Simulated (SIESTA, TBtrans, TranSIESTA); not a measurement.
# Green-function transport: 1,7-heptanediamine between two Ag chains (relaxed at zero bias, lead layers held), part 3 of 3

Wanted: T(E) and the current-voltage curve of 1,7-heptanediamine between two Ag chains (relaxed at zero bias, lead layers held). The current runs along the third cell vector; the first and last atoms are layers of the leads.

SIESTA 5.4.2, TranSIESTA 5.4.2 and TBtrans 5.4.2; PBE, numerical atomic orbitals (DZP), PseudoDojo norm-conserving files converted to PSML; Green functions with half-infinite leads (the session's first sound run).

So far, transmission at the Fermi level: 1.3e-5 in steps 5, 11, 12, 15 and 16.

### 18. Transmission and current under bias, case bias reversed, bias -0.4 V (continued)

One spin; bias -0.4 V; set to 0 where a lead has no channel. Table of transmission by energy, zero at the mean Fermi level:

```csv
energy (eV),transmission
-2.000,6.0e-6
-1.800,8.2e-6
-1.675,2.1e-5
-1.600,0
-1.400,0
-1.275,2.4e-5
-1.200,0
-1.000,0
-0.850,3.5e-5
-0.800,3.3e-5
-0.600,2.3e-5
-0.400,1.8e-5
-0.200,1.5e-5
0.000,1.3e-5
0.200,1.1e-5
0.400,1.0e-5
0.600,9.0e-6
0.800,8.1e-6
1.000,7.3e-6
1.200,6.6e-6
1.400,5.9e-6
1.600,5.2e-6
1.800,4.6e-6
2.000,3.9e-6
```

The current is -0.412 nA for both spins, so I/V is 1.3e-5 G0. TBtrans prints one spin, half of that.

### 19. Side by side

The runs compared:

```csv
bias (V),"current (A, both spins)"
-0.4,-4.12e-10
-0.2,-2.06e-10
-0.1,-1.03e-10
0.1,1.03e-10
0.2,2.06e-10
0.4,4.12e-10
0.7,7.25e-10
```

The runs together. Table of transmission by energy, zero at the mean Fermi level:

```csv
energy (eV),-0.4,-0.2,-0.1,0.2,0.4,0.7
-2.000,6.0e-6,5.7e-6,5.7e-6,5.7e-6,6.0e-6,7.3e-6
-1.900,6.6e-6,5.8e-6,6.0e-6,5.8e-6,6.6e-6,1.0e-5
-1.800,8.2e-6,6.8e-6,6.6e-6,6.8e-6,8.2e-6,0
-1.700,1.5e-5,9.1e-6,8.0e-6,9.1e-6,1.5e-5,0
-1.675,2.1e-5,1.0e-5,8.4e-6,1.0e-5,2.1e-5,0
-1.600,0,1.7e-5,1.3e-5,1.7e-5,0,0
-1.575,0,2.3e-5,1.5e-5,2.3e-5,0,0
-1.525,0,0,3.0e-5,0,0,0
-1.500,0,0,0,0,0,0
-1.400,0,0,0,0,0,1.1e-5
-1.300,7.1e-6,0,0,0,7.1e-6,1.6e-5
-1.275,2.4e-5,0,0,0,2.4e-5,1.7e-5
-1.200,0,0,0,0,0,2.2e-5
-1.100,0,0,0,0,0,0
-1.000,0,1.3e-5,3.7e-5,1.3e-5,0,0
-0.975,0,3.2e-5,3.8e-5,3.2e-5,0,0
-0.925,0,3.6e-5,3.6e-5,3.6e-5,0,0
-0.900,1.4e-5,3.5e-5,3.5e-5,3.6e-5,1.5e-5,0
-0.850,3.5e-5,3.3e-5,3.2e-5,3.3e-5,3.5e-5,0
-0.800,3.3e-5,3.0e-5,2.9e-5,3.0e-5,3.3e-5,0
-0.700,2.7e-5,2.6e-5,2.5e-5,2.6e-5,2.7e-5,3.4e-5
-0.600,2.3e-5,2.3e-5,2.2e-5,2.3e-5,2.3e-5,2.6e-5
-0.500,2.0e-5,2.0e-5,2.0e-5,2.0e-5,2.0e-5,2.1e-5
-0.400,1.8e-5,1.8e-5,1.8e-5,1.8e-5,1.8e-5,1.8e-5
-0.300,1.7e-5,1.7e-5,1.7e-5,1.7e-5,1.7e-5,1.7e-5
-0.200,1.5e-5,1.5e-5,1.5e-5,1.5e-5,1.5e-5,1.5e-5
-0.100,1.4e-5,1.4e-5,1.4e-5,1.4e-5,1.4e-5,1.4e-5
0.000,1.3e-5,1.3e-5,1.3e-5,1.3e-5,1.3e-5,1.3e-5
0.100,1.2e-5,1.2e-5,1.2e-5,1.2e-5,1.2e-5,1.2e-5
0.200,1.1e-5,1.2e-5,1.2e-5,1.2e-5,1.1e-5,1.1e-5
0.300,1.1e-5,1.1e-5,1.1e-5,1.1e-5,1.1e-5,1.1e-5
0.400,1.0e-5,1.0e-5,1.0e-5,1.0e-5,1.0e-5,1.0e-5
0.500,9.6e-6,9.6e-6,9.6e-6,9.6e-6,9.6e-6,9.6e-6
0.600,9.0e-6,9.0e-6,9.0e-6,9.0e-6,9.0e-6,9.0e-6
0.700,8.5e-6,8.5e-6,8.5e-6,8.5e-6,8.5e-6,8.5e-6
0.800,8.1e-6,8.1e-6,8.1e-6,8.1e-6,8.1e-6,8.1e-6
0.900,7.7e-6,7.7e-6,7.7e-6,7.7e-6,7.7e-6,7.7e-6
1.000,7.3e-6,7.3e-6,7.3e-6,7.3e-6,7.3e-6,7.3e-6
1.100,6.9e-6,6.9e-6,6.9e-6,6.9e-6,6.9e-6,6.9e-6
1.200,6.6e-6,6.6e-6,6.6e-6,6.6e-6,6.6e-6,6.5e-6
1.300,6.2e-6,6.2e-6,6.3e-6,6.2e-6,6.2e-6,6.1e-6
1.400,5.9e-6,5.9e-6,5.9e-6,5.9e-6,5.9e-6,5.8e-6
1.500,5.5e-6,5.6e-6,5.6e-6,5.6e-6,5.5e-6,5.4e-6
1.600,5.2e-6,5.3e-6,5.3e-6,5.3e-6,5.2e-6,5.1e-6
1.700,4.9e-6,5.0e-6,5.0e-6,5.0e-6,4.9e-6,4.7e-6
1.800,4.6e-6,4.6e-6,4.7e-6,4.6e-6,4.6e-6,4.3e-6
1.900,4.2e-6,4.3e-6,4.3e-6,4.3e-6,4.2e-6,4.0e-6
2.000,3.9e-6,4.0e-6,4.0e-6,4.0e-6,3.9e-6,3.6e-6
```

### 20. The I-V curve, case bias reversed

This step: PBE, numerical atomic orbitals (DZP), PseudoDojo norm-conserving files converted to PSML; open system by non-equilibrium Green functions (SIESTA post-processed).

The current through one cell, both spins by bias:

```csv
bias (V),self-consistent (pA),from the zero-bias transmission (pA)
0.000,0,0
-0.100,-103,-103
-0.200,-206,-206
-0.400,-412,-414
```

### 21. Results

* conductance, first run: 1.3e-5 G₀
* largest force component left on a free atom in the relaxation shown, at its settings: 0.0487 eV/Å
* current at 0.7 V, first run: 0.725 nA
* current at -0.4 V, bias reversed: -0.412 nA

In words: The junction conducts 1.3e-5 G0 at zero bias and carries 0.725 nA at 0.7 V. At ±0.4 V the two polarities carry the same current, as the symmetry of the junction demands. The junction passes 0.0013 % of what the lead's channels allow, which is tunnelling. At 0.7 V the self-consistent current is 0.99 times what the zero-bias transmission gives. The open region's charge is off by over 0.1 electron in 6 of the runs shown, so levels there can be shifted. Semilocal functionals misplace molecular levels, as a rule towards the Fermi level. The leads are evenly spaced chains of single atoms, an idealisation: real ones can dimerise or buckle, and some carry moments. Of the session's 31 records, 13 are not shown: repeated electrode runs and relaxations, cycles of the same form as earlier ones, some side tests of settings, or summaries that rest on unsound runs.

Wall times in the study that this comes from, which may hold more runs than are used here (TBtrans, transmission, PBE, Ag10H18C7N2, 37 atoms, k-mesh 1×1×2, basis DZP, transverse mesh 1×1): 7 runs, 2 to 2.1 s each, on 4 MPI ranks of Arm Neoverse V1, shared host.

Each time is that of one step. Some steps read the files of earlier runs, which need not all be listed here.

[Logs are printed without paths, hosts, clocks, repeated set-up lines and the standing remarks that a program may print on its own settings, such as how far it seeks lower states.]

[Hosts, paths, dates, database ids (printed as entryN), source tags and the programs' standing remarks are cut or masked in the printed files.]
